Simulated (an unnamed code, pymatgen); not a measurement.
# SrCu₂Pb₂: diffraction from a script

Wanted: positions, intensities and indices of the lines of SrCu2Pb2. The structure is made up (other elements in a known structure type) and was relaxed with DFT (PBEsol) in that symmetry; it need not be stable.

Library: pymatgen 2026.9.24; kinematic powder X-ray diffraction, neutral independent atoms without anomalous dispersion, Lorentz-polarisation factor of an unpolarised beam without monochromator. For the neutron runs: kinematic powder neutron diffraction, constant wavelength, bound coherent scattering lengths of natural elements, Lorentz factor 1/(sin² θ cos θ), nuclear scattering alone.

## Run 1: Cu Kα (mean) X-rays, λ = 1.54184 Å

sample.cif:

```cif
data_sample
_cell_length_a 4.57771
_cell_length_b 4.57771
_cell_length_c 11.28947
_cell_angle_alpha 90.0000
_cell_angle_beta 90.0000
_cell_angle_gamma 90.0000
_space_group_name_H-M_alt 'I4/mmm'
_space_group_IT_number 139
loop_
_space_group_symop_operation_xyz
  'x,y,z'
  '-x,-y,-z'
  '-y,x,z'
  'y,-x,-z'
  '-x,-y,z'
  'x,y,-z'
  'y,-x,z'
  '-y,x,-z'
  'x,-y,-z'
  '-x,y,z'
  '-y,-x,-z'
  'y,x,z'
  '-x,y,-z'
  'x,-y,z'
  'y,x,-z'
  '-y,-x,z'
  'x+1/2,y+1/2,z+1/2'
  '-x+1/2,-y+1/2,-z+1/2'
  '-y+1/2,x+1/2,z+1/2'
  'y+1/2,-x+1/2,-z+1/2'
  '-x+1/2,-y+1/2,z+1/2'
  'x+1/2,y+1/2,-z+1/2'
  'y+1/2,-x+1/2,z+1/2'
  '-y+1/2,x+1/2,-z+1/2'
  'x+1/2,-y+1/2,-z+1/2'
  '-x+1/2,y+1/2,z+1/2'
  '-y+1/2,-x+1/2,-z+1/2'
  'y+1/2,x+1/2,z+1/2'
  '-x+1/2,y+1/2,-z+1/2'
  'x+1/2,-y+1/2,z+1/2'
  'y+1/2,x+1/2,-z+1/2'
  '-y+1/2,-x+1/2,z+1/2'
loop_
_atom_site_label
_atom_site_type_symbol
_atom_site_fract_x
_atom_site_fract_y
_atom_site_fract_z
_atom_site_occupancy
  Pb1 Pb 0.500000 0.500000 0.13396 1
  Sr1 Sr 0.000000 0.000000 0.000000 1
  Cu1 Cu 0.500000 0.000000 0.250000 1
```

File run.py:

```python
from pymatgen.analysis.diffraction.xrd import XRDCalculator
from pymatgen.io.cif import CifParser

s = CifParser("sample.cif", occupancy_tolerance=1.01).parse_structures(primitive=False)[0]
print(s.composition.formula, "|", len(s), "sites | density %.3f g/cm^3" % s.density)
calc = XRDCalculator(wavelength="CuKa")
pat = calc.get_pattern(s, two_theta_range=(10, 75))
from math import pi
print("  2theta        Q        d        I  hkl")
for tt, d, i, hkls in zip(pat.x, pat.d_hkls, pat.y, pat.hkls):
    if i >= 1:
        print(f"{tt:8.3f} {2 * pi / d:8.4f} {d:8.4f} {i:8.2f}  " + " ".join("(" + " ".join(map(str, h["hkl"])) + ")x%d" % h["multiplicity"] for h in hkls))
```

```console
$ python run.py
```

```text
Sr2 Cu4 Pb4 | 10 sites | density 8.832 g/cm^3
  2theta        Q        d        I  hkl
  15.699   1.1131   5.6447     6.49  (0 0 2)x2
  20.941   1.4811   4.2422    47.08  (1 0 1)x8
  27.556   1.9411   3.2369    47.10  (1 1 0)x4
  30.757   2.1614   2.9070   100.00  (1 0 3)x8
  31.703   2.2262   2.8224     3.76  (0 0 4)x2
  31.870   2.2376   2.8080    17.02  (1 1 2)x8
  39.366   2.7451   2.2889    58.90  (2 0 0)x4
  42.495   2.9536   2.1273    47.65  (1 1 4)x8
  42.625   2.9622   2.1211     2.13  (2 0 2)x8
  44.755   3.1029   2.0250    16.60  (1 0 5)x8
  45.004   3.1192   2.0144    13.95  (2 1 1)x16
  50.769   3.4939   1.7983    50.42  (2 1 3)x16
  51.399   3.5344   1.7777     4.45  (2 0 4)x8
  56.577   3.8625   1.6267    12.92  (1 1 6)x8
  56.892   3.8822   1.6185    20.04  (2 2 0)x4
  60.902   4.1306   1.5211     7.17  (1 0 7)x8
  61.103   4.1429   1.5166    13.29  (2 1 5)x16
  61.303   4.1551   1.5122     2.87  (3 0 1)x8
  64.356   4.3404   1.4476     9.58  (3 1 0)x8
  66.073   4.4433   1.4141    11.61  (3 0 3)x8
  66.226   4.4524   1.4112     5.54  (0 0 8)x2
  66.609   4.4752   1.4040     2.24  (2 2 4)x8
  66.704   4.4809   1.4022     3.56  (3 1 2)x16
  73.161   4.8572   1.2936     5.38  (1 1 8)x8
  73.527   4.8780   1.2881    18.90  (3 1 4)x16
  74.965   4.9596   1.2669     8.06  (2 1 7)x16
```

It took 1.1 s on 4 threads of Arm Neoverse V2, with other jobs on the host, peak memory 0.18 GiB.

26 lines are printed; the strongest is 103 at 30.76° (d = 2.907 Å).

## Run 2: neutrons of λ = 1.909 Å

File POSCAR:

```
sample
1.0
    4.5777125100     0.0000000000     0.0000000000
    0.0000000000     4.5777125100     0.0000000000
    0.0000000000     0.0000000000    11.2894722800
Pb Sr Cu
4 2 4
Direct
0.50000000 0.50000000 0.13396000
0.00000000 0.00000000 0.36604000
0.00000000 0.00000000 0.63396000
0.50000000 0.50000000 0.86604000
0.00000000 0.00000000 0.00000000
0.50000000 0.50000000 0.50000000
0.50000000 0.00000000 0.25000000
0.00000000 0.50000000 0.25000000
0.00000000 0.50000000 0.75000000
0.50000000 0.00000000 0.75000000
```

Contents of run.py:

```python
from pymatgen.analysis.diffraction.neutron import NDCalculator
from pymatgen.core import Structure

s = Structure.from_file("POSCAR")
print(s.composition.formula, "|", len(s), "sites | density %.3f g/cm^3" % s.density)
calc = NDCalculator(wavelength=1.909, debye_waller_factors={"Pb": 0.77, "Sr": 0.83, "Cu": 0.77})
pat = calc.get_pattern(s, two_theta_range=(5, 120))
print("2theta      d       I   hkl x multiplicity")
for tt, d, i, hkls in zip(pat.x, pat.d_hkls, pat.y, pat.hkls):
    if i >= 1:
        print("%7.3f %7.4f %7.2f  " % (tt, d, i) + " ".join("(" + " ".join(map(str, h["hkl"])) + ")x%d" % h["multiplicity"] for h in hkls))
```

```console
$ python run.py
```

```text
Sr2 Cu4 Pb4 | 10 sites | density 8.832 g/cm^3
2theta      d       I   hkl x multiplicity
 19.470  5.6447   19.45  (0 0 2)x2
 26.006  4.2422   12.08  (1 0 1)x8
 34.300  3.2369   12.51  (1 1 0)x4
 38.337  2.9070   93.77  (1 0 3)x8
 39.744  2.8080   72.44  (1 1 2)x8
 49.293  2.2889  100.00  (2 0 0)x4
 53.320  2.1273   73.18  (1 1 4)x8
 53.487  2.1211   11.31  (2 0 2)x8
 56.246  2.0250   24.02  (1 0 5)x8
 56.569  2.0144    5.64  (2 1 1)x16
 64.115  1.7983   74.19  (2 1 3)x16
 64.948  1.7777    1.22  (2 0 4)x8
 71.856  1.6267   50.91  (1 1 6)x8
 72.279  1.6185   52.23  (2 2 0)x4
 75.689  1.5558    6.42  (2 2 2)x8
 77.730  1.5211    5.99  (1 0 7)x8
 78.005  1.5166   28.34  (2 1 5)x16
 78.280  1.5122    1.69  (3 0 1)x8
 82.503  1.4476    5.45  (3 1 0)x8
 84.908  1.4141   24.44  (3 0 3)x8
 85.123  1.4112   18.92  (0 0 8)x2
 85.797  1.4022   39.88  (3 1 2)x16
 95.100  1.2936    3.09  (1 1 8)x8
 95.640  1.2881   61.84  (3 1 4)x16
 97.776  1.2669    9.18  (2 1 7)x16
 98.047  1.2643   10.82  (3 0 5)x8
 98.319  1.2617    2.61  (3 2 1)x16
105.014  1.2030   39.77  (3 2 3)x16
105.236  1.2012   61.76  (2 0 8)x8
112.595  1.1473   63.63  (3 1 6)x16
113.032  1.1444   32.94  (4 0 0)x4
115.446  1.1289    3.33  (0 0 10)x2
116.643  1.1216    4.36  (4 0 2)x8
118.889  1.1084    4.24  (3 0 7)x8
119.196  1.1067   19.91  (3 2 5)x16
119.505  1.1049    2.43  (4 1 1)x16
```

Time and hardware: 1.3 s on 4 threads of Arm Neoverse V2 (shared host), peak memory 0.18 GiB.

36 lines are printed; the strongest is 200 at 49.29° (d = 2.289 Å).

**Reading.** The cell of run 1 is tetragonal, I4/mmm. All indices obey h+k+l=2n, so the lattice is body-centred (I). The space group sets no further condition on zones or rows. Absences alone leave I4, I-4, I4/m, I422, I4mm, I-4m2, I-42m and I4/mmm; intensities must choose among them.

[Logs are printed without paths, hosts, clocks, repeated set-up lines and the standing remarks that a program may print on its own settings, such as how far it seeks lower states.]

[A formula made up here can match a known compound.]
